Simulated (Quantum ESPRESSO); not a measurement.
# ZnCu: valence-band photoemission, part 2 of 18

Wanted: projected DOS of ZnCu, weighted into photoemission and X-ray emission spectra, at several levels of theory.

Quantum ESPRESSO 7.5; DFT, LDA, plane waves, ultrasoft GBRV pseudopotentials, scalar-relativistic (the session's first sound run).

So far. Step 2 (The base run: self-consistent run): The run ends at a pressure of -9.85 GPa.

## Step 3: The base run: levels for the DOS

The levels for the density of states are solved on the fixed potential, without another SCF cycle.

Contents of nscf.in:

```
&control
  calculation = 'nscf'
  prefix = 'pes'
  outdir = './tmp'
  pseudo_dir = './pp'
  verbosity = 'high'
/
&system
  ibrav = 0
  nat = 2
  ntyp = 2
  ecutwfc = 40.0
  ecutrho = 200.0
  occupations = 'smearing'
  nbnd = 28
  smearing = 'fd'
  degauss = 0.00367
/
&electrons
  conv_thr = 1.2e-08
  mixing_beta = 0.5
  electron_maxstep = 120
  diago_full_acc = .true.
/
ATOMIC_SPECIES
Zn 65.3800 zn_lda_v1.uspp.F.UPF
Cu 63.5460 cu_lda_v1.2.uspp.F.UPF
CELL_PARAMETERS angstrom
 2.945000000 0.000000000 0.000000000
 0.000000000 2.945000000 0.000000000
 0.000000000 0.000000000 2.945000000
ATOMIC_POSITIONS crystal
Zn 0.500000000 0.500000000 0.500000000
Cu 0.000000000 0.000000000 0.000000000
K_POINTS automatic
20 20 20 0 0 0
```

Command:

```bash
$ OMP_NUM_THREADS=1 mpirun -n 4 pw.x -nk 4 -in nscf.in > nscf.out
```

Output:

```text
[banner, memory and clock lines left out]
Program PWSCF v.7.5 starts

          URL

     Atomic positions and unit cell read from directory:
     ./tmp/pes.save/

     Message from routine setup:
     using ibrav=0 with symmetry is DISCOURAGED, use correct ibrav instead

     G-vector sticks info

     bravais-lattice index     =            0
     lattice parameter (alat)  =       5.5652  a.u.
     unit-cell volume          =     172.3664 (a.u.)^3
     number of atoms/cell      =            2
     number of atomic types    =            2
     number of electrons       =        39.00
     number of Kohn-Sham states=           28
     kinetic-energy cutoff     =      40.0000  Ry
     charge density cutoff     =     200.0000  Ry
     Exchange-correlation= SLA  PZ   NOGX NOGC
                           (   1   1   0   0   0   0   0)

     celldm(1)=   5.565243  celldm(2)=   0.000000  celldm(3)=   0.000000
     celldm(4)=   0.000000  celldm(5)=   0.000000  celldm(6)=   0.000000

     crystal axes: (cart. coord. in units of alat)
               a(1) = (   1.000000   0.000000   0.000000 )
               a(2) = (   0.000000   1.000000   0.000000 )
               a(3) = (   0.000000   0.000000   1.000000 )

     reciprocal axes: (cart. coord. in units 2 pi/alat)
               b(1) = (  1.000000  0.000000  0.000000 )
               b(2) = (  0.000000  1.000000  0.000000 )
               b(3) = (  0.000000  0.000000  1.000000 )

     PseudoPot. # 1 for Zn read from file:
     ./pp/zn_lda_v1.uspp.F.UPF
     Pseudo is Ultrasoft, Zval = 20.0
     Generated by new atomic code, or converted to UPF format
     Using radial grid of  943 points,  6 beta functions with:
                l(1) =   0
                l(2) =   0
                l(3) =   1
                l(4) =   1
                l(5) =   2
                l(6) =   2
     Q(r) pseudized with  8 coefficients,  rinner =    1.100   1.100   1.100
                                                       1.100   1.100

     PseudoPot. # 2 for Cu read from file:
     ./pp/cu_lda_v1.2.uspp.F.UPF
     Pseudo is Ultrasoft + core correction, Zval = 19.0
     Generated by new atomic code, or converted to UPF format
     Using radial grid of  867 points,  6 beta functions with:
                l(1) =   0
                l(2) =   0
                l(3) =   1
                l(4) =   1
                l(5) =   2
                l(6) =   2
     Q(r) pseudized with  8 coefficients,  rinner =    1.150   1.150   1.150
                                                       1.150   1.150

     atomic species   valence    mass     pseudopotential
     Zn               20.00    65.38000     Zn( 1.00)
     Cu               19.00    63.54600     Cu( 1.00)

     48 Sym. Ops., with inversion, found

                                    s                        frac. trans.

      isym =  1     identity

 cryst.   s( 1) = (     1          0          0      )
                  (     0          1          0      )
                  (     0          0          1      )

 cart.    s( 1) = (  1.0000000  0.0000000  0.0000000 )
                  (  0.0000000  1.0000000  0.0000000 )
                  (  0.0000000  0.0000000  1.0000000 )

      isym =  2     180 deg rotation - cart. axis [0,0,1]

 cryst.   s( 2) = (    -1          0          0      )
                  (     0         -1          0      )
                  (     0          0          1      )

 cart.    s( 2) = ( -1.0000000  0.0000000  0.0000000 )
                  (  0.0000000 -1.0000000  0.0000000 )
                  (  0.0000000  0.0000000  1.0000000 )

      isym =  3     180 deg rotation - cart. axis [0,1,0]

 cryst.   s( 3) = (    -1          0          0      )
                  (     0          1          0      )
                  (     0          0         -1      )

 cart.    s( 3) = ( -1.0000000  0.0000000  0.0000000 )
                  (  0.0000000  1.0000000  0.0000000 )
                  (  0.0000000  0.0000000 -1.0000000 )

      isym =  4     180 deg rotation - cart. axis [1,0,0]

 cryst.   s( 4) = (     1          0          0      )
                  (     0         -1          0      )
                  (     0          0         -1      )

 cart.    s( 4) = (  1.0000000  0.0000000  0.0000000 )
                  (  0.0000000 -1.0000000  0.0000000 )
                  (  0.0000000  0.0000000 -1.0000000 )

      isym =  5     180 deg rotation - cart. axis [1,1,0]

 cryst.   s( 5) = (     0          1          0      )
[...]
cart.    s( 5) = (  0.0000000  1.0000000  0.0000000 )
[...]
isym =  6     180 deg rotation - cart. axis [1,-1,0]

 cryst.   s( 6) = (     0         -1          0      )
[...]
cart.    s( 6) = (  0.0000000 -1.0000000  0.0000000 )
[...]
isym =  7      90 deg rotation - cart. axis [0,0,-1]

 cryst.   s( 7) = (     0         -1          0      )
[...]
cart.    s( 7) = (  0.0000000  1.0000000  0.0000000 )
[...]
isym =  8      90 deg rotation - cart. axis [0,0,1]

 cryst.   s( 8) = (     0          1          0      )
[...]
cart.    s( 8) = (  0.0000000 -1.0000000  0.0000000 )
[...]
isym =  9     180 deg rotation - cart. axis [1,0,1]

 cryst.   s( 9) = (     0          0          1      )
[...]
cart.    s( 9) = (  0.0000000  0.0000000  1.0000000 )
[...]
isym = 10     180 deg rotation - cart. axis [-1,0,1]

 cryst.   s(10) = (     0          0         -1      )
[...]
cart.    s(10) = (  0.0000000  0.0000000 -1.0000000 )
[...]
isym = 11      90 deg rotation - cart. axis [0,1,0]

 cryst.   s(11) = (     0          0         -1      )
[...]
cart.    s(11) = (  0.0000000  0.0000000  1.0000000 )
[...]
isym = 12      90 deg rotation - cart. axis [0,-1,0]

 cryst.   s(12) = (     0          0          1      )
[...]
cart.    s(12) = (  0.0000000  0.0000000 -1.0000000 )
[...]
isym = 13     180 deg rotation - cart. axis [0,1,1]

 cryst.   s(13) = (    -1          0          0      )
[...]
cart.    s(13) = ( -1.0000000  0.0000000  0.0000000 )
[...]
isym = 14     180 deg rotation - cart. axis [0,1,-1]

 cryst.   s(14) = (    -1          0          0      )
[...]
cart.    s(14) = ( -1.0000000  0.0000000  0.0000000 )
[...]
isym = 15      90 deg rotation - cart. axis [-1,0,0]

 cryst.   s(15) = (     1          0          0      )
[...]
Computing kpt #:     1  of    72 on this pool

     Computing kpt #:     2  of    72 on this pool

     Computing kpt #:     3  of    72 on this pool

     Computing kpt #:     4  of    72 on this pool

     Computing kpt #:     5  of    72 on this pool

     Computing kpt #:     6  of    72 on this pool

     Computing kpt #:     7  of    72 on this pool

     Computing kpt #:     8  of    72 on this pool

     Computing kpt #:     9  of    72 on this pool

     Computing kpt #:    10  of    72 on this pool

     Computing kpt #:    11  of    72 on this pool

     Computing kpt #:    12  of    72 on this pool

     Computing kpt #:    13  of    72 on this pool

     Computing kpt #:    14  of    72 on this pool

     Computing kpt #:    15  of    72 on this pool

     Computing kpt #:    16  of    72 on this pool

[...]
Computing kpt #:    65  of    72 on this pool

     Computing kpt #:    66  of    72 on this pool

     Computing kpt #:    67  of    72 on this pool

     Computing kpt #:    68  of    72 on this pool

     Computing kpt #:    69  of    72 on this pool

     Computing kpt #:    70  of    72 on this pool

     Computing kpt #:    71  of    72 on this pool

     Computing kpt #:    72  of    72 on this pool

     ethr =  3.08E-11,  avg # of iterations = 26.5

     End of band structure calculation

          k = 0.0000 0.0000 0.0000 (   739 PWs)   bands (ev):

  -110.2347 -96.8779 -64.8482 -64.8482 -64.8482 -54.7130 -54.7130 -54.7130
     4.8624   7.3874   7.3874   8.0834   8.0834   8.0834  11.6664  11.6664
    12.5205  12.5205  12.5205  21.3625  21.3625  21.3625  26.6646  26.6646
    27.2681  38.5587  38.5587  38.5587

     occupation numbers
     1.0000   1.0000   1.0000   1.0000   1.0000   1.0000   1.0000   1.0000
     1.0000   1.0000   1.0000   1.0000   1.0000   1.0000   1.0000   1.0000
     1.0000   1.0000   1.0000   0.0000   0.0000   0.0000   0.0000   0.0000
     0.0000   0.0000   0.0000   0.0000

          k = 0.0000 0.0000 0.0500 (   739 PWs)   bands (ev):

  -110.2347 -96.8779 -64.8483 -64.8482 -64.8482 -54.7132 -54.7129 -54.7129
     4.9079   7.3927   7.3973   8.0794   8.0794   8.0855  11.6635  11.6709
    12.5045  12.5045  12.5186  20.9049  21.4325  21.4325  26.6878  26.9069
    27.5811  37.9793  38.2145  38.2145

     occupation numbers
     1.0000   1.0000   1.0000   1.0000   1.0000   1.0000   1.0000   1.0000
     1.0000   1.0000   1.0000   1.0000   1.0000   1.0000   1.0000   1.0000
     1.0000   1.0000   1.0000   0.0000   0.0000   0.0000   0.0000   0.0000
     0.0000   0.0000   0.0000   0.0000

          k = 0.0000 0.0000 0.1000 (   743 PWs)   bands (ev):

  -110.2347 -96.8778 -64.8487 -64.8482 -64.8482 -54.7140 -54.7129 -54.7129
     5.0435   7.4082   7.4265   8.0676   8.0676   8.0915  11.6552  11.6827
    12.4589  12.4589  12.5130  19.8594  21.6401  21.6401  26.7579  27.0732
    28.7558  36.8714  37.0680  37.0680

     occupation numbers
     1.0000   1.0000   1.0000   1.0000   1.0000   1.0000   1.0000   1.0000
[...]
0.0000   0.0000   0.0000   0.0000

          k = 0.0000 0.0000 0.1500 (   735 PWs)   bands (ev):

[...]
30.3753  35.6997  35.7159  35.7159

     occupation numbers
[...]
0.0000   0.0000   0.0000   0.0000

          k = 0.0000 0.0000 0.2000 (   739 PWs)   bands (ev):

[...]
32.1999  34.3592  34.3592  34.5733

     occupation numbers
[...]
0.0000   0.0000   0.0000   0.0000

          k = 0.0000 0.0000 0.2500 (   743 PWs)   bands (ev):

[...]
33.0363  33.0363  33.5235  34.1152

     occupation numbers
[...]
0.0000   0.0000   0.0000   0.0000

          k = 0.0000 0.0000 0.3000 (   739 PWs)   bands (ev):

[...]
31.7602  31.7602  32.5629  33.2179

     occupation numbers
[...]
0.0000   0.0000   0.0000   0.0000

          k = 0.0000 0.0000 0.3500 (   735 PWs)   bands (ev):

[...]
30.5370  30.5370  31.7001  32.2052

     occupation numbers
[...]
0.0000   0.0000   0.0000   0.0000

          k = 0.0000 0.0000 0.4000 (   736 PWs)   bands (ev):

[...]
occupation numbers
[...]
k = 0.0000 0.0000 0.4500 (   732 PWs)   bands (ev):

[...]
occupation numbers
[...]
k = 0.0000 0.0000-0.5000 (   756 PWs)   bands (ev):

[...]
occupation numbers
[...]
k = 0.0000 0.0500 0.0500 (   740 PWs)   bands (ev):

[...]
occupation numbers
[...]
k = 0.0000 0.0500 0.1000 (   742 PWs)   bands (ev):

[...]
occupation numbers
[...]
k = 0.0000 0.0500 0.1500 (   739 PWs)   bands (ev):

[...]
occupation numbers
[...]
k = 0.0000 0.0500 0.2000 (   743 PWs)   bands (ev):

[...]
occupation numbers
[...]
k = 0.0000 0.0500 0.2500 (   741 PWs)   bands (ev):

[...]
occupation numbers
[...]
k = 0.0000 0.0500 0.3000 (   738 PWs)   bands (ev):

[...]
k = 0.0000 0.0500-0.5000 (   738 PWs)   bands (ev):

[...]
k = 0.0000 0.1000-0.5000 (   740 PWs)   bands (ev):

[...]
k = 0.0000 0.1500-0.5000 (   748 PWs)   bands (ev):

[...]
6.2306   7.5433   7.6580   7.9954   7.99
[... cut ...]
 0.0000   0.0000   0.0000
[...]
k = 0.1000 0.1000-0.5000 (   740 PWs)   bands (ev):

[...]
k = 0.1000 0.1500-0.5000 (   740 PWs)   bands (ev):

[...]
k = 0.1000 0.2000-0.5000 (   740 PWs)   bands (ev):

[...]
k = 0.1000 0.2500 0.4000 (   742 PWs)   bands (ev):

[...]
k = 0.1000 0.2500 0.4500 (   743 PWs)   bands (ev):

[...]
occupation numbers
[...]
k = 0.1000 0.2500-0.5000 (   738 PWs)   bands (ev):

[...]
occupation numbers
[...]
k = 0.1000 0.3000 0.3000 (   734 PWs)   bands (ev):

[...]
occupation numbers
[...]
k = 0.1000 0.3000 0.3500 (   735 PWs)   bands (ev):

[...]
occupation numbers
[...]
k = 0.1000 0.3000 0.4000 (   736 PWs)   bands (ev):

[...]
occupation numbers
[...]
0.0000   0.0000   0.0000   0.0000

          k = 0.1000 0.3000 0.4500 (   735 PWs)   bands (ev):

[...]
31.0380  31.7443  35.1499  35.8536

     occupation numbers
[...]
0.0000   0.0000   0.0000   0.0000

          k = 0.1000 0.3000-0.5000 (   732 PWs)   bands (ev):

[...]
31.1070  31.8811  34.9534  35.7276

     occupation numbers
[...]
1.0000   1.0000   1.0000   1.0000   0.0000   0.0000   0.0000   0.0000
     0.0000   0.0000   0.0000   0.0000

          k = 0.1000 0.3500 0.3500 (   740 PWs)   bands (ev):

  -110.2343 -96.8770 -64.8522 -64.8521 -64.8481 -54.7204 -54.7203 -54.7128
     7.3321   7.5851   7.8432   7.8808   8.1148   9.4657  11.4763  11.9669
    12.0347  12.4156  12.4387  15.2949  17.4990  21.7739  24.6573  29.5114
    29.7310  31.1808  35.8519  36.6274

     occupation numbers
     1.0000   1.0000   1.0000   1.0000   1.0000   1.0000   1.0000   1.0000
     1.0000   1.0000   1.0000   1.0000   1.0000   1.0000   1.0000   1.0000
     1.0000   1.0000   1.0000   0.2865   0.0000   0.0000   0.0000   0.0000
     0.0000   0.0000   0.0000   0.0000

          k = 0.1000 0.3500 0.4000 (   734 PWs)   bands (ev):

  -110.2343 -96.8769 -64.8527 -64.8521 -64.8480 -54.7215 -54.7203 -54.7128
     7.3141   7.5863   7.8242   7.862
```

The job ended after 12 s (4 MPI ranks of Arm Neoverse V2, shared host).

This step gave:

| Item | Value |
| --- | --- |
| Fermi energy | 15.25 eV |

(Continued in part 3 of 18.)

[Logs are printed without paths, hosts, clocks, repeated set-up lines and the standing remarks that a program may print on its own settings, such as how far it seeks lower states.]

[Hosts, paths, dates, database ids (printed as entryN), source tags and the programs' standing remarks are cut or masked in the printed files.]

[Maps of the electrostatic potential energy from the unnamed code leave out the sawtooth potential of an applied field or a dipole correction, so their vacuum need not be flat; work functions include it.]

[Peak lists hold at most the 14 tallest peaks of each spectrum; further lines can be left out.]
